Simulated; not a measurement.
**(CdS)2(MgS)2 [0001] superlattice, started as wurtzite: phonons and vibrational spectra**

Wanted: phonon frequencies of (CdS)2(MgS)2 [0001] superlattice, started as wurtzite and what follows from them.

Main program and level: unnamed code; DFT PBEsol, scalar-relativistic, plane waves, PAW.

The structure was built from a prototype and need not be the compound's stable phase.

## 1. The structure

The structure is trigonal, space group P3m1 (No. 156). Conventional cell: a = 4.055 Å, b = 4.055 Å, c = 13.160 Å, α = 90.00°, β = 90.00°, γ = 120.00°. Nearest to Cd lie 4 S at 2.47 to 2.48 Å. Mg has 4 S at 2.47 to 2.48 Å nearest. Nearest to Mg lie 4 S at 2.47 to 2.48 Å. Nearest to S lie 4 Cd at 2.47 to 2.48 Å. S has 1 Cd at 2.47 Å and 3 Mg at 2.48 Å nearest. Farther neighbours and most contacts between anions are not listed.

## 2. Coarse relaxation

The start is far from rest, so a relaxation with loose tolerances brings it close first.

Input file input.yaml:

```yaml
crystal:
  lattice:
    - [4.055, 0.0, 0.0]
    - [-2.0275, 3.51173, 0.0]
    - [0.0, 0.0, 13.16]
  atoms:
    - { symbol: Cd, position: [0.333333, 0.666667, 0.0] }
    - { symbol: Cd, position: [0.666667, 0.333333, 0.25] }
    - { symbol: Mg, position: [0.333333, 0.666667, 0.5] }
    - { symbol: Mg, position: [0.666667, 0.333333, 0.75] }
    - { symbol: S, position: [0.333333, 0.666667, 0.1875] }
    - { symbol: S, position: [0.666667, 0.333333, 0.4375] }
    - { symbol: S, position: [0.333333, 0.666667, 0.6875] }
    - { symbol: S, position: [0.666667, 0.333333, 0.9375] }
kpoints:
  mp_grid: { grid: [6, 6, 2] }
hamiltonian:
  xc: pbesol
scf:
  occupations: { method: gaussian, width: 0.1 }
output:
  forces: true
  stress: true
  eigenvalues: true
relax:
  adjacent_minimum: "off"
  f_tol: 0.05
  max_steps: 80
  cell: { stress_tol: 0.5 }
```

Started as:

```sh
> dft run input.yaml --threads 8 --pin off --max-ram 14336MiB --backend cpu --events-out ev --progress --plain --runs-dir out
```

Numbers of over 12 decimals in the logs are rounded to 6 here.

What it wrote:

```text
[...]
atoms:
    - { symbol: Cd, position: [0.333333, 0.666667, -0.0034595] }
    - { symbol: Cd, position: [0.666667, 0.333333, 0.254802] }
    - { symbol: Mg, position: [0.333333, 0.666667, 0.502038] }
    - { symbol: Mg, position: [0.666667, 0.333333, 0.743912] }
    - { symbol: S, position: [0.333333, 0.666667, 0.188211] }
    - { symbol: S, position: [0.666667, 0.333333, 0.446489] }
    - { symbol: S, position: [0.333333, 0.666667, 0.687880] }
    - { symbol: S, position: [0.666667, 0.333333, 0.930128] }
[key lines of the parts left out:]
SCF converged after 3 iterations
Free energy (F): -23739.985528 eV
Fermi energy:    6.265383 eV
P = ⅓ Tr σ = -0.0331 GPa (-0.331 kbar)
```

Wall time 4.4 s (8 threads of Intel Xeon Platinum 8488C (Sapphire Rapids), shared host); peak memory 0.8 GiB; 30 s of CPU time.

The steps of the relaxation:

| step | energy less that of the first step (eV) | largest force component (eV/Å) | pressure (GPa) | volume (Å³) |
| --- | --- | --- | --- | --- |
| 1 | 0.0000 | 0.6304 | 0.85 | 187.40 |
| 2 | -0.0640 | 0.0579 | -0.18 | 189.65 |
| 3 | -0.0652 | 0.0280 | -0.03 | 189.18 |
| 4* | -0.0653 | 0.0280 | -0.03 | 189.18 |

Relaxation steps marked * repeat the geometry before them on a plane-wave basis chosen anew for their cell, so energy and pressure can jump there.

Forces are held to the 6 operations that the run works with; a distortion that breaks them can't arise in this run.

| conventional cell, symmetrised | before | after | change |
| --- | --- | --- | --- |
| a (Å) | 4.055 | 4.074 | +0.5 % |
| b (Å) | 4.055 | 4.074 | +0.5 % |
| c (Å) | 13.160 | 13.159 | -0.0 % |
| volume (Å³/atom) | 23.42 | 23.65 | +1.0 % |

The atoms that moved most (Å, as changes of fractional coordinates times the final cell):

| atom | dx | dy | dz | length |
| --- | --- | --- | --- | --- |
| S6 | 0.000 | 0.000 | 0.118 | 0.118 |
| S8 | 0.000 | 0.000 | -0.097 | 0.097 |
| Mg4 | 0.000 | 0.000 | -0.080 | 0.080 |
| Cd2 | 0.000 | 0.000 | 0.063 | 0.063 |
| Cd1 | 0.000 | 0.000 | -0.046 | 0.046 |
| Mg3 | 0.000 | 0.000 | 0.027 | 0.027 |
| S5 | 0.000 | 0.000 | 0.009 | 0.009 |

This step gave:

| Property | Result |
| --- | --- |
| pressure | -0.03307 GPa |
| gap on the k-mesh | 1.764 eV |
| volume per atom | 23.65 Å³ |
| direct gap on mesh | 1.764 eV |

In this step the volume went from 23.42 to 23.65 Å³/atom.

## 3. Relaxation

The cell and atoms are relaxed, since residual forces and stress would shift the frequencies.

Input file input.yaml:

```yaml
crystal:
  lattice:
    - [4.0744199092, 0.0, 0.0]
    - [-2.0372099546, 3.5285511471, 0.0]
    - [0.0, 0.0, 13.1590272565]
  atoms:
    - { symbol: Cd, position: [0.3333333333, 0.6666666667, -0.0034595035] }
    - { symbol: Cd, position: [0.6666666667, 0.3333333333, 0.2548015587] }
    - { symbol: Mg, position: [0.3333333333, 0.6666666667, 0.5020381085] }
    - { symbol: Mg, position: [0.6666666667, 0.3333333333, 0.7439116308] }
    - { symbol: S, position: [0.3333333333, 0.6666666667, 0.1882109631] }
    - { symbol: S, position: [0.6666666667, 0.3333333333, 0.4464892703] }
    - { symbol: S, position: [0.3333333333, 0.6666666667, 0.6878799111] }
    - { symbol: S, position: [0.6666666667, 0.3333333333, 0.930128061] }
kpoints:
  mp_grid: { grid: [6, 6, 2] }
hamiltonian:
  xc: pbesol
scf:
  occupations: { method: gaussian, width: 0.02 }
output:
  forces: true
  stress: true
  eigenvalues: true
relax:
  adjacent_minimum: "off"
  f_tol: 0.005
  max_steps: 80
  cell: { stress_tol: 0.05 }
```

What it wrote:

```text
[...]
Crystal: 8 atoms, lattice volume = 189.185 Å³
Basis set: ecut = 420 eV, 3667 PW (Γ), exchange–correlation on 60×60×180 points (8 copies of the dense FFT grid, shifted against one another)
Bands: 51, of which v1, the nominal top of the filled ones, is band 42 counted from 1 (41 counted from 0)
Symmetry: 6 space group operations
[...]
k-points: 14 of 72 (time reversal used)
[...]
atoms:
    - { symbol: Cd, position: [0.333333, 0.666667, -0.00387735] }
    - { symbol: Cd, position: [0.666667, 0.333333, 0.254551] }
    - { symbol: Mg, position: [0.333333, 0.666667, 0.501820] }
    - { symbol: Mg, position: [0.666667, 0.333333, 0.743451] }
    - { symbol: S, position: [0.333333, 0.666667, 0.188546] }
    - { symbol: S, position: [0.666667, 0.333333, 0.446975] }
    - { symbol: S, position: [0.333333, 0.666667, 0.688212] }
    - { symbol: S, position: [0.666667, 0.333333, 0.930323] }
[key lines of the parts left out:]
SCF converged after 5 iterations
Free energy (F): -23739.985866 eV
Fermi energy:    6.266600 eV
P = ⅓ Tr σ = -0.0118 GPa (-0.118 kbar)
```

Elapsed: 4.3 s, on 8 threads; peak memory 0.81 GiB.

The steps of the relaxation:

| step | energy less that of the first step (eV) | largest force component (eV/Å) | pressure (GPa) | volume (Å³) |
| --- | --- | --- | --- | --- |
| 1 | 0.0000 | 0.0280 | -0.03 | 189.18 |
| 2 | -0.0003 | 0.0149 | 0.00 | 189.09 |
| 3 | -0.0003 | 0.0039 | -0.01 | 189.10 |
| 4* | -0.0003 | 0.0040 | -0.01 | 189.10 |

Relaxation steps marked * repeat the geometry before them on a plane-wave basis chosen anew for their cell, so energy and pressure can jump there.

The run keeps the 6 symmetry operations that it works with, so distortions that break them were not tested.

| conventional cell, symmetrised | before | after | change |
| --- | --- | --- | --- |
| a (Å) | 4.074 | 4.078 | +0.1 % |
| b (Å) | 4.074 | 4.078 | +0.1 % |
| c (Å) | 13.159 | 13.133 | -0.2 % |
| volume (Å³/atom) | 23.65 | 23.64 | -0.0 % |

The relaxed structure:

```cif
data_structure
_symmetry_space_group_name_H-M 'P 1'
_symmetry_Int_Tables_number 1
_cell_length_a 4.0775
_cell_length_b 4.0775
_cell_length_c 13.1332
_cell_angle_alpha 90.000
_cell_angle_beta 90.000
_cell_angle_gamma 120.000
_cell_volume 189.10
loop_
_atom_site_label
_atom_site_type_symbol
_atom_site_fract_x
_atom_site_fract_y
_atom_site_fract_z
_atom_site_occupancy
Cd1 Cd 0.33333 0.66667 0.99612 1
Cd2 Cd 0.66667 0.33333 0.25455 1
Mg3 Mg 0.33333 0.66667 0.50182 1
Mg4 Mg 0.66667 0.33333 0.74345 1
S5 S 0.33333 0.66667 0.18855 1
S6 S 0.66667 0.33333 0.44697 1
S7 S 0.33333 0.66667 0.68821 1
S8 S 0.66667 0.33333 0.93032 1
```

Numbers from this step:

```
pressure           : -0.01185 GPa
gap on the k-mesh  : 1.770 eV
volume per atom    : 23.64 Å³
direct gap on mesh : 1.770 eV
```

In this step the volume went from 23.65 to 23.64 Å³/atom.

## 4. Relaxing to small forces for the phonons

Phonons need a cell at rest on their own settings, so the relaxation is repeated with tight tolerances on forces and stress on the k mesh and occupations of the first response run.

Input file input.yaml:

```yaml
crystal:
  lattice:
    - [4.0775148197, 0.0, 0.0]
    - [-2.0387574099, 3.5312314182, 0.0]
    - [0.0, 0.0, 13.1331590577]
  atoms:
    - { symbol: Cd, position: [0.3333333333, 0.6666666667, -0.0038773548] }
    - { symbol: Cd, position: [0.6666666667, 0.3333333333, 0.2545509044] }
    - { symbol: Mg, position: [0.3333333333, 0.6666666667, 0.5018200319] }
    - { symbol: Mg, position: [0.6666666667, 0.3333333333, 0.743451446] }
    - { symbol: S, position: [0.3333333333, 0.6666666667, 0.188545692] }
    - { symbol: S, position: [0.6666666667, 0.3333333333, 0.4469748549] }
    - { symbol: S, position: [0.3333333333, 0.6666666667, 0.6882115082] }
    - { symbol: S, position: [0.6666666667, 0.3333333333, 0.9303229174] }
kpoints:
  mp_grid: { grid: [6, 6, 2] }
hamiltonian:
  xc: pbesol
scf:
  occupations: { method: fixed }
output:
  forces: true
  stress: true
  eigenvalues: true
relax:
  adjacent_minimum: "off"
  f_tol: 0.001
  max_steps: 60
  cell: { stress_tol: 0.01 }
```

What it wrote:

```text
[...]
Crystal: 8 atoms, lattice volume = 189.100 Å³
Basis set: ecut = 420 eV, 3655 PW (Γ), exchange–correlation on 60×60×180 points (8 copies of the dense FFT grid, shifted against one another)
Bands: 51, of which v1, the nominal top of the filled ones, is band 42 counted from 1 (41 counted from 0)
Symmetry: 6 space group operations
[...]
k-points: 14 of 72 (time reversal used)
[...]
atoms:
    - { symbol: Cd, position: [0.333333, 0.666667, -0.0038546] }
    - { symbol: Cd, position: [0.666667, 0.333333, 0.254481] }
    - { symbol: Mg, position: [0.333333, 0.666667, 0.501819] }
    - { symbol: Mg, position: [0.666667, 0.333333, 0.743531] }
    - { symbol: S, position: [0.333333, 0.666667, 0.188530] }
    - { symbol: S, position: [0.666667, 0.333333, 0.446901] }
    - { symbol: S, position: [0.333333, 0.666667, 0.688198] }
    - { symbol: S, position: [0.666667, 0.333333, 0.930394] }
[key lines of the parts left out:]
SCF converged after 7 iterations
Free energy (F): -23739.985875 eV
Fermi energy:    5.382883 eV
P = ⅓ Tr σ = 0.0001 GPa (0.001 kbar)
```

It took 4.4 s on 8 threads; peak memory 0.81 GiB.

Little changed from the start: no atom moved by 0.005 Å and no cell edge by 0.1 %.

Numbers from this step:

```yaml
pressure: 1.07e-4 GPa
gap_on_the_k_mesh: 1.771 eV
volume_per_atom: 23.63 Å³
direct_gap_on_mesh: 1.771 eV
```

The largest force component left is 0.36 meV/Å and the pressure is 0.000 GPa, within the tolerances set. The cell now holds 23.63 Å³/atom.

(Part 1 of 2 ends here.)

[Logs are printed without paths, hosts, clocks, repeated set-up lines and the standing remarks that a program may print on its own settings, such as how far it seeks lower states.]

[Hosts, paths, dates, database ids (printed as entryN), source tags and the programs' standing remarks are cut or masked in the printed files.]
